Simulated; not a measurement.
# Random alloy of the zinc-blende GaAs-AlAs line, x = 0.875 (64 atoms), relaxed: mesh and functional compared

Which bonds does the relaxation leave, and how do the Kohn-Sham gap, forces and pressure change with k-mesh and functional?

Calculated with an electronic-structure code: Kohn-Sham DFT, PBE, PAW (set soft_2), plane waves; cutoff 420 eV, Γ point, fermi-dirac smearing of 0.025 eV.

**The cell**

The cell holds 64 atoms: 28 Al, 32 As and 4 Ga. Its edges and angles: a = 11.465 Å, b = 11.465 Å, c = 11.465 Å, α = 90.0°, β = 90.0°, γ = 90.0°. It derives from GaAs (zinc-blende GaAs-AlAs) and AlAs, repeated 2×2×2. Zinc-blende GaAs-AlAs: 64 atoms, 28 of 32 Ga sites given to Al at random, cell and internal coordinates interpolated linearly between the end members (Vegard's rule); not relaxed, displaced by a Gaussian of 0.02 Å. Lattice constants are starting values near those of PBE.

Cell and atoms were relaxed with PBE. The walk converged after 3 steps by the program's count, with a largest force component of 0.00802 eV/Å; it began at an r.m.s. force component of 0.22 eV/Å. The edges went from 11.465, 11.465, 11.465 to 11.474, 11.472, 11.473 Å, and the volume from 23.547 to 23.597 Å³ an atom (+0.2 %).

The input of the reference single point:

```yaml
crystal:
  lattice:
    - [11.47365, -0.00031, 0.00052]
    - [-0.00031, 11.47232, -0.00033]
    - [0.00052, -0.00033, 11.47301]
  atoms:
    - { symbol: Al, position: [0.9999, 5.0e-05, 0.99995] }
    - { symbol: As, position: [0.12516, 0.12531, 0.12426] }
    - { symbol: Ga, position: [0.00014, 0.25034, 0.25013] }
    - { symbol: As, position: [0.1256, 0.37573, 0.37546] }
    [... 58 atom lines left out ...]
    - { symbol: Al, position: [0.7502, 0.75005, 0.50025] }
    - { symbol: As, position: [0.87505, 0.87507, 0.62511] }
kpoints:
  mp_grid: { grid: [1, 1, 1] }
hamiltonian:
  xc: pbe
scf:
  occupations: { method: fermi_dirac, width: 0.025 }
output:
  forces: true
  stress: true
  populations: true
  dos:
    method: { smearing: { sigma: 0.08 } }
    de: 0.05
    projected: { site_lists: { Al: [Al], As: [As], Ga: [Ga] } }
  eigenvalues: true
  write_density: true
  write_potential: true
  volumetric_format: npy
```

**Bonds after relaxation**

Bonds by pair of elements; cutoffs follow the first minimum of g(r), held within bounds set by covalent radii, and pairs that aren't listed don't count as bonded:

| pair A-B | cutoff (Å) | bonds | mean length (Å) | spread (Å) | shortest (Å) | B about A | A about B |
| --- | --- | --- | --- | --- | --- | --- | --- |
| As-Al | 2.88 | 112 | 2.48 | 0.001 | 2.48 | 3.5 | 4 |
| As-Ga | 2.88 | 16 | 2.49 | 0.001 | 2.49 | 0.5 | 4 |

How many atoms have how many bonded neighbours:

| element | mean | 4 |
| --- | --- | --- |
| Al | 4 | 28 |
| As | 4 | 32 |
| Ga | 4 | 4 |

**Levels of theory**

Single points at the relaxed geometry:

```
functional  k-mesh  Kohn-Sham gap (eV)  pressure (GPa)  r.m.s. force component (eV/Å)  SCF cycles     time
       PBE   1×1×1               1.468           -0.02                          0.002           7     18 s
       PBE   2×2×2               1.480           -0.21                          0.003           8  2.8 min
     HSE06   1×1×1               2.140           -1.79                          0.010          22  5.5 min
    r2SCAN   1×1×1               1.828           -2.02                          0.014           9     49 s
    PBEsol   1×1×1               1.362           -2.04                          0.020           8     17 s
```

The gap is that between the highest filled and lowest empty Kohn-Sham level on the run's k-points. Cutoffs: 420 eV for PBE, HSE06 and PBEsol; 500 eV for r2SCAN. Times come from shared hosts and are rough.

**Findings**

The Kohn-Sham gap is 1.47 eV with PBE on the 1×1×1 mesh and 1.48 eV on 2×2×2. On the 1×1×1 mesh HSE06 changes the gap by +0.67 eV against PBE. Carrying that shift over to the 2×2×2 mesh gives 1.48 + 0.67 = 2.15 eV, an estimate that takes the shift to be alike at all k-points. On the reference's mesh the gap changes with r2SCAN by +0.36 eV and PBEsol by -0.11 eV. Against the reference the pressure changes with HSE06 by -1.8 GPa, r2SCAN by -2.0 GPa and PBEsol by -2.0 GPa; a negative change means a smaller volume than PBE would take. The denser mesh moves the energy by -64.2 meV/atom and the pressure by -0.19 GPa, so the reference mesh, on which the relaxation ran, isn't converged.

Limits: All single points share the geometry relaxed with PBE. One random arrangement of the atoms on their sites. In some runs the program notes that it cut back its work space to fit the memory limit, the exchange threshold is loose for the stress and the SCF threshold is loose for the stress. Spin–orbit coupling is left out; it splits the top valence bands of compounds with Ge, As, Se, Sb or Te and narrows their gaps.

Measured cost of this study's runs, whether or not they are used above (Al7GaAs8, 64 atoms), all on 4 threads of Arm Neoverse V2, shared host:

| run | level | k-mesh | cutoff | wall time |
| --- | --- | --- | --- | --- |
| SCF | PBE | 1×1×1 | 420 eV | 11 s |
| cell relaxation | PBE | 1×1×1 | 420 eV | 40 s |
| SCF and DOS | PBE | 1×1×1 | 420 eV | 18 s |
| SCF and DOS | PBE | 2×2×2 | 420 eV | 2.8 min |
| SCF and DOS | HSE06 | 1×1×1 | 420 eV | 5.5 min |
| SCF and DOS | r2SCAN | 1×1×1 | 500 eV | 49 s |
| SCF and DOS | PBEsol | 1×1×1 | 420 eV | 17 s |

[Logs are printed without paths, hosts, clocks, repeated set-up lines and the standing remarks that a program may print on its own settings, such as how far it seeks lower states.]

[Hosts, paths, dates, database ids (printed as entryN), source tags and the programs' standing remarks are cut or masked in the printed files.]
